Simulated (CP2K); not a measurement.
# Inner-shell spectrum of isothiazole, part 2 of 3

Wanted: line positions and strengths at the S L₂,₃ and N K edges of isothiazole.

CP2K 2026.2; core excitations of isothiazole by linear-response TDDFT with core-valence separation.

So far. Step 2 (Geometry): The optimisation converged. Bond lengths (Å): C1–C2 1.419, C1–C5 1.381, C2–N3 1.334, N3–S4 1.653, S4–C5 1.707, C–H 1.087 to 1.090. Step 4 (GW2X correction, S L₂,₃ edge): The lowest line over the strength cut lies at 167.56 eV, against 164.54 eV (PBEh(45%), aug-cc-pVDZ).

## 5. N K edge, PBEh(45%), aug-cc-pVDZ

Level of this step: core excitations by linear-response TDDFT with core-valence separation, all-electron GAPW, PBEh(45%) (CP2K).

One atom of each bonding pattern is excited: N3 (bonded to C and S).

Input file run.inp:

```
&GLOBAL
  PROJECT mol
  RUN_TYPE ENERGY
  PRINT_LEVEL LOW
  PREFERRED_DIAG_LIBRARY SCALAPACK
&END GLOBAL
&FORCE_EVAL
  &DFT
    BASIS_SET_FILE_NAME EMSL_BASIS_SETS
    POTENTIAL_FILE_NAME POTENTIAL
    AUTO_BASIS RI_XAS MEDIUM
    CHARGE 0
    &MGRID
      CUTOFF 300
      REL_CUTOFF 50
      NGRIDS 5
    &END MGRID
    &QS
      METHOD GAPW
    &END QS
    &POISSON
      PERIODIC NONE
      PSOLVER WAVELET
    &END POISSON
    &SCF
      SCF_GUESS ATOMIC
      EPS_SCF 1.0E-07
      MAX_SCF 60
    &END SCF
    &XC
      &XC_FUNCTIONAL
        &HYB_GGA_XC_PBEH
          _BETA 0.45
        &END HYB_GGA_XC_PBEH
      &END XC_FUNCTIONAL
      &HF
        FRACTION 0.45
        &MEMORY
          MAX_MEMORY 3600
        &END MEMORY
      &END HF
    &END XC
    &XAS_TDP
      &DONOR_STATES
        DEFINE_EXCITED BY_INDEX
        ATOM_LIST 3
        STATE_TYPES 1s
        N_SEARCH 9
        LOCALIZE
      &END DONOR_STATES
      TAMM_DANCOFF T
      N_EXCITED 30
      GRID N 150 200
      &KERNEL
        RI_REGION 3
        &XC_FUNCTIONAL
          &HYB_GGA_XC_PBEH
            _BETA 0.45
          &END HYB_GGA_XC_PBEH
        &END XC_FUNCTIONAL
        &EXACT_EXCHANGE
          FRACTION 0.45
        &END EXACT_EXCHANGE
      &END KERNEL
    &END XAS_TDP
    &LOCALIZE
    &END LOCALIZE
  &END DFT
  &SUBSYS
    &CELL
      ABC 12 12 12
      PERIODIC NONE
    &END CELL
    &TOPOLOGY
      &CENTER_COORDINATES
      &END CENTER_COORDINATES
    &END TOPOLOGY
    &COORD
      C    -0.393113   -0.630881   -0.102157
      C     1.001408   -0.487887    0.118711
      N     1.459828    0.755712    0.272300
      S     0.185272    1.801661    0.150166
      C    -1.005034    0.606614   -0.110656
      H    -0.908561   -1.577513   -0.244981
      H     1.715975   -1.309798    0.172317
      H    -2.055776    0.842092   -0.255702
    &END COORD
    &KIND C
      BASIS_SET aug-cc-pVDZ
      POTENTIAL ALL
    &END KIND
    &KIND N
      BASIS_SET aug-cc-pVDZ
      POTENTIAL ALL
    &END KIND
    &KIND S
      BASIS_SET aug-cc-pVDZ
      POTENTIAL ALL
    &END KIND
    &KIND H
      BASIS_SET aug-cc-pVDZ
      POTENTIAL ALL
    &END KIND
  &END SUBSYS
&END FORCE_EVAL
```

Command:

```
$ OMP_NUM_THREADS=2 cp2k.psmp -i run.inp -o run.out
```

Numbers of over 12 decimals in the logs are rounded to 6 here.

Output:

```text
 [... SCF ...]
 Total energy:                                              -568.768758
 [...]
  # Start of calculations for donor state of type 1s for atom   3 of kind N
    The following localized MO(s) have been associated with the donor state(s)
    based on the overlap with the components of a minimal STO basis:
                                             Spin   MO index     overlap(sum)
                                                1          2          0.99336
    The next best overlap for spin 1 is 0.00000 for MO with index    1
    Mulliken population analysis retricted to the associated MO(s) yields:
                                                  Spin  MO index     charge
                                                     1         2      0.993
    Calculations done:
    First singlet XAS excitation energy (eV):                395.342473
  !===========================================================================!
  !     End of TDDFPT driven X-rays absorption spectroscopy calculations      !
  !===========================================================================!
 ENERGY| Total FORCE_EVAL ( QS ) energy [hartree]           -568.768758
```

Elapsed: 44 s, on 2 threads of Arm Neoverse V2, shared host; peak memory 1.4 GiB; 74 s of CPU time.

146 basis functions. The leading line of an atom is its first one with 35 % of the strongest within 2.5 eV of its lowest line over the strength cut. The first lines with a strength over 0.0015, states within 0.01 eV together:

| atom | energy (eV) | states | strength, one atom |
| --- | --- | --- | --- |
| N3 (bonded to C and S) | 395.34 | 1 | 0.0476 |
|  | 397.74 | 1 | 0.0391 |
|  | 400.35 | 1 | 0.0054 |
|  | 401.68 | 1 | 0.0046 |
|  | 402.31 | 1 | 0.0033 |
|  | 402.84 | 1 | 0.0021 |
|  | 402.97 | 1 | 0.0046 |

On this uncorrected scale the thresholds (GW2X ionisation energy less its shift, from the run below) lie at N3 401.3 eV; lines above them are discretised continuum.

Broadened with Gaussians of full width 0.5 eV, alike atoms added (oscillator strength per eV; rows of zeros left out):

| E (eV) | sum |
| --- | --- |
| 394.75 | 0.002 |
| 395.00 | 0.025 |
| 395.25 | 0.081 |
| 395.50 | 0.068 |
| 395.75 | 0.014 |
| 396.00 | 0.001 |
| 397.25 | 0.005 |
| 397.50 | 0.040 |
| 397.75 | 0.073 |
| 398.00 | 0.034 |
| 398.25 | 0.004 |
| 399.50 | 0.001 |
| 399.75 | 0.003 |
| 400.00 | 0.005 |
| 400.25 | 0.010 |
| 400.50 | 0.010 |
| 400.75 | 0.004 |
| 401.00 | 0.002 |
| 401.25 | 0.004 |
| 401.50 | 0.007 |
| 401.75 | 0.009 |
| 402.00 | 0.005 |
| 402.25 | 0.008 |
| 402.50 | 0.007 |
| 402.75 | 0.010 |
| 403.00 | 0.013 |
| 403.25 | 0.005 |
| 403.50 | 0.002 |
| 403.75 | 0.005 |
| 404.00 | 0.020 |
| 404.25 | 0.026 |
| 404.50 | 0.016 |
| 404.75 | 0.018 |
| 405.00 | 0.015 |
| 405.25 | 0.013 |
| 405.50 | 0.009 |
| 405.75 | 0.005 |
| 406.00 | 0.005 |
| 406.25 | 0.011 |
| 406.50 | 0.010 |
| 406.75 | 0.002 |
| 407.00 | 0.001 |

## 6. GW2X correction, N K edge

Changed: GW2X switched on. The orbitals of the earlier run with this functional and basis are copied in, so most of the SCF is skipped.

Edit run.inp of step 5 so:

```diff
@@ -25,3 +25,3 @@
     &SCF
-      SCF_GUESS ATOMIC
+      SCF_GUESS RESTART
       EPS_SCF 1.0E-07
@@ -64,2 +64,4 @@
       &END KERNEL
+      &GW2X
+      &END GW2X
     &END XAS_TDP
```

Output:

```text
 [... SCF ...]
 Total energy:                                              -568.768758
 [...]
  # Start of calculations for donor state of type 1s for atom   3 of kind N
    The following localized MO(s) have been associated with the donor state(s)
    based on the overlap with the components of a minimal STO basis:
                                             Spin   MO index     overlap(sum)
                                                1          2          0.99336
[...]
4                        0.000148
      Final GW2X shift for this donor MO (eV):   4.245157
    Calculations done:
    First singlet XAS excitation energy (eV):                399.587630
    Ionization potentials for XPS (GW2X):                    405.526193
  !===========================================================================!
  !     End of TDDFPT driven X-rays absorption spectroscopy calculations      !
  !===========================================================================!
 ENERGY| Total FORCE_EVAL ( QS ) energy [hartree]           -567.308624
```

Elapsed: 15 s, on 2 threads; peak memory 1.4 GiB.

The closing ENERGY line (-567.309 Ha) differs from the SCF total energy (-568.769 Ha); it is printed after the GW2X step and isn't used here.

Against PBEh(45%) in aug-cc-pVDZ, the leading line moves by +4.25 eV, to 399.59 eV.

| atom | GW2X shift (eV) | core ionisation energy (eV) | leading line (eV) | term value (eV) |
| --- | --- | --- | --- | --- |
| N3 | 4.25 | 405.53 | 399.59 | 5.94 |

## 7. Another functional, N K edge

Changed: functional from PBEh(45%) to PBE.

Edit run.inp of step 5 so:

```diff
@@ -31,12 +31,5 @@
       &XC_FUNCTIONAL
-        &HYB_GGA_XC_PBEH
-          _BETA 0.45
-        &END HYB_GGA_XC_PBEH
+        &PBE
+        &END PBE
       &END XC_FUNCTIONAL
-      &HF
-        FRACTION 0.45
-        &MEMORY
-          MAX_MEMORY 3600
-        &END MEMORY
-      &END HF
     &END XC
@@ -56,9 +49,5 @@
         &XC_FUNCTIONAL
-          &HYB_GGA_XC_PBEH
-            _BETA 0.45
-          &END HYB_GGA_XC_PBEH
+          &PBE
+          &END PBE
         &END XC_FUNCTIONAL
-        &EXACT_EXCHANGE
-          FRACTION 0.45
-        &END EXACT_EXCHANGE
       &END KERNEL
```

Output:

```text
 [... SCF ...]
 Total energy:                                              -568.696842
 [...]
  # Start of calculations for donor state of type 1s for atom   3 of kind N
    The following localized MO(s) have been associated with the donor state(s)
    based on the overlap with the components of a minimal STO basis:
                                             Spin   MO index     overlap(sum)
                                                1          2          0.99018
    The next best overlap for spin 1 is 0.00000 for MO with index    1
    Mulliken population analysis retricted to the associated MO(s) yields:
                                                  Spin  MO index     charge
                                                     1         2      0.990
    Calculations done:
    First singlet XAS excitation energy (eV):                379.888903
  !===========================================================================!
  !     End of TDDFPT driven X-rays absorption spectroscopy calculations      !
  !===========================================================================!
 ENERGY| Total FORCE_EVAL ( QS ) energy [hartree]           -568.696842
```

It took 31 s on 2 threads; peak memory 1 GiB.

Against PBEh(45%) in aug-cc-pVDZ, the leading line moves by -15.45 eV, to 379.89 eV; the strength of N3's goes from 0.0476 to 0.0209. The next line of N3 over the strength cut lies 1.31 eV higher, against 2.40.

## 8. Another basis, S L₂,₃ edge

Changed: basis from aug-cc-pVDZ to 6-311G**.

Input file run.inp:

```
&GLOBAL
  PROJECT mol
  RUN_TYPE ENERGY
  PRINT_LEVEL LOW
  PREFERRED_DIAG_LIBRARY SCALAPACK
&END GLOBAL
&FORCE_EVAL
  &DFT
    BASIS_SET_FILE_NAME EMSL_BASIS_SETS
    POTENTIAL_FILE_NAME POTENTIAL
    AUTO_BASIS RI_XAS MEDIUM
    CHARGE 0
    &MGRID
      CUTOFF 300
      REL_CUTOFF 50
      NGRIDS 5
    &END MGRID
    &QS
      METHOD GAPW
    &END QS
    &POISSON
      PERIODIC NONE
      PSOLVER WAVELET
    &END POISSON
    &SCF
      SCF_GUESS ATOMIC
      EPS_SCF 1.0E-07
      MAX_SCF 60
    &END SCF
    &RELATIVISTIC
      METHOD ZORA
      ZORA_TYPE MP
      TRANSFORMATION ATOM
    &END RELATIVISTIC
    &XC
      &XC_FUNCTIONAL
        &HYB_GGA_XC_PBEH
          _BETA 0.45
        &END HYB_GGA_XC_PBEH
      &END XC_FUNCTIONAL
      &HF
        FRACTION 0.45
        &MEMORY
          MAX_MEMORY 3600
        &END MEMORY
      &END HF
    &END XC
    &XAS_TDP
      &DONOR_STATES
        DEFINE_EXCITED BY_INDEX
        ATOM_LIST 4
        STATE_TYPES 2p
        N_SEARCH 9
        LOCALIZE
      &END DONOR_STATES
      TAMM_DANCOFF T
      N_EXCITED 16
      EXCITATIONS RCS_SINGLET
      EXCITATIONS RCS_TRIPLET
      SOC
      GRID S 150 200
      &KERNEL
        RI_REGION 3
        &XC_FUNCTIONAL
          &HYB_GGA_XC_PBEH
            _BETA 0.45
          &END HYB_GGA_XC_PBEH
        &END XC_FUNCTIONAL
        &EXACT_EXCHANGE
          FRACTION 0.45
        &END EXACT_EXCHANGE
      &END KERNEL
    &END XAS_TDP
    &LOCALIZE
    &END LOCALIZE
  &END DFT
  &SUBSYS
    &CELL
      ABC 12 12 12
      PERIODIC NONE
    &END CELL
    &TOPOLOGY
      &CENTER_COORDINATES
      &END CENTER_COORDINATES
    &END TOPOLOGY
    &COORD
      C    -0.393113   -0.630881   -0.102157
      C     1.001408   -0.487887    0.118711
      N     1.459828    0.755712    0.272300
      S     0.185272    1.801661    0.150166
      C    -1.005034    0.606614   -0.110656
      H    -0.908561   -1.577513   -0.244981
      H     1.715975   -1.309798    0.172317
      H    -2.055776    0.842092   -0.255702
    &END COORD
    &KIND C
      BASIS_SET 6-311G**
      POTENTIAL ALL
    &END KIND
    &KIND N
      BASIS_SET 6-311G**
      POTENTIAL ALL
    &END KIND
    &KIND S
      BASIS_SET 6-311G**
      POTENTIAL ALL
    &END KIND
    &KIND H
      BASIS_SET 6-311G**
      POTENTIAL ALL
    &END KIND
  &END SUBSYS
&END FORCE_EVAL
```

Output:

```text
 [... SCF ...]
 Total energy:                                              -570.451475
 [...]
  # Start of calculations for donor state of type 2p for atom   4 of kind S
    The following localized MO(s) have been associated with the donor state(s)
    based on the overlap with the components of a minimal STO basis:
                                             Spin   MO index     overlap(sum)
                                                1          7          1.23497
[...]
1         9      1.000
    Calculations done:
    First singlet XAS excitation energy (eV):                164.035137
    First triplet XAS excitation energy (eV):                163.686156
    First SOC XAS excitation energy (eV):                    163.390608
  !===========================================================================!
  !     End of TDDFPT driven X-rays absorption spectroscopy calculations      !
  !===========================================================================!
 ENERGY| Total FORCE_EVAL ( QS ) energy [hartree]           -570.451475
```

Elapsed: 35 s, on 2 threads; peak memory 1.2 GiB; 57 s of CPU time.

The lowest line over the strength cut lies at 163.60 eV, against 164.54 eV (PBEh(45%), aug-cc-pVDZ).

| atom | energy (eV) | states | strength, one atom |
| --- | --- | --- | --- |
| S4 (bonded to C and N) | 163.60 | 2 | 0.0006 |
|  | 163.71 | 1 | 0.0003 |
|  | 163.72 | 1 | 0.0005 |
|  | 163.77 | 1 | 0.0030 |

## 9. Another basis, N K edge

Changed: basis from aug-cc-pVDZ to aug-pc-1.

Edit run.inp of step 5 so:

```diff
@@ -88,3 +88,3 @@
     &KIND C
-      BASIS_SET aug-cc-pVDZ
+      BASIS_SET aug-pc-1
       POTENTIAL ALL
@@ -92,3 +92,3 @@
     &KIND N
-      BASIS_SET aug-cc-pVDZ
+      BASIS_SET aug-pc-1
       POTENTIAL ALL
@@ -96,3 +96,3 @@
     &KIND S
-      BASIS_SET aug-cc-pVDZ
+      BASIS_SET aug-pc-1
       POTENTIAL ALL
@@ -100,3 +100,3 @@
     &KIND H
-      BASIS_SET aug-cc-pVDZ
+      BASIS_SET aug-pc-1
       POTENTIAL ALL
```

Output:

```text
 [... SCF ...]
 Total energy:                                              -568.710319
 [...]
  # Start of calculations for donor state of type 1s for atom   3 of kind N
    The following localized MO(s) have been associated with the donor state(s)
    based on the overlap with the components of a minimal STO basis:
                                             Spin   MO index     overlap(sum)
                                                1          2          0.99406
    The next best overlap for spin 1 is 0.00000 for MO with index    1
    Mulliken population analysis retricted to the associated MO(s) yields:
                                                  Spin  MO index     charge
                                                     1         2      0.994
    Calculations done:
    First singlet XAS excitation energy (eV):                394.891698
  !===========================================================================!
  !     End of TDDFPT driven X-rays absorption spectroscopy calculations      !
  !===========================================================================!
 ENERGY| Total FORCE_EVAL ( QS ) energy [hartree]           -568.710319
```

The job ended after 40 s (2 threads; peak memory 1.4 GiB; 67 s of CPU time).

Against PBEh(45%) in aug-cc-pVDZ, the leading line moves by -0.45 eV, to 394.89 eV.

| atom | energy (eV) | states | strength, one atom |
| --- | --- | --- | --- |
| N3 (bonded to C and S) | 394.89 | 1 | 0.0493 |
|  | 397.25 | 1 | 0.0402 |
|  | 399.87 | 1 | 0.0056 |
|  | 401.04 | 1 | 0.0035 |

(Continued in part 3 of 3.)

[Banner, clock and machine lines of the logs are left out without a mark of their own.]

[Logs are printed without paths, hosts, clocks, repeated set-up lines and the standing remarks that a program may print on its own settings, such as how far it seeks lower states.]

[Hosts, paths, dates, database ids (printed as entryN), source tags and the programs' standing remarks are cut or masked in the printed files.]
